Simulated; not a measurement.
Entries from a set of simulations; values are calculated unless marked as measured.

### A hypothetical structure for Hf3Fe

Symmetry: I4/mmm, No. 139, tetragonal system. The conventional cell has a = 4.063 Å, b = 4.063 Å, c = 9.004 Å, α = 90.00°, β = 90.00°, γ = 90.00°. Hf has 8 Hf at 2.87 to 3.03 Å and 4 Fe at 3.03 Å nearest. Nearest to Hf lie 4 Fe at 2.87 Å and 8 Hf at 3.03 Å. Nearest to Fe lie 12 Hf at 2.87 to 3.03 Å. Farther neighbours are not listed.

```
method               : DFT, PBEsol, plane-wave PAW, files of the set soft_1, scalar-relativistic, ferromagnetic start, cell and ions relaxed at zero pressure; PAW set soft_1
program              : unnamed code
settings             : cutoff 420 eV, 9×9×9 k-mesh, Fermi-Dirac occupations, smearing width 0.05 eV, collinear spin, PAW set soft 1, starting moments 0 0 0 3 μB
cost                 : 1 run, 2.7 min in all on 4 threads of Arm Neoverse V1, shared host (the runs of this entry)
notes                : The run is spin-polarised, with a total moment of 2.29 μB a cell (absolute 2.64). Spin-orbit coupling is left out, which can matter for elements this heavy.
space group, relaxed : I4/mmm
conventional cell    : a = 4.063, b = 4.063, c = 9.004 Å; α = 90.0°, β = 90.0°, γ = 90.0°
volume per atom      : 18.58 Å³ (guess 18.37)
total moment         : 2.29 μB in the cell of 4 atoms
```

Hf3Fe relaxes to I4/mmm with a = 4.063, b = 4.063 and c = 9.004 Å. The guessed volume was near the relaxed one.

[Logs are printed without paths, hosts, clocks, repeated set-up lines and the standing remarks that a program may print on its own settings, such as how far it seeks lower states.]

[Hosts, paths, dates, database ids (printed as entryN), source tags and the programs' standing remarks are cut or masked in the printed files.]
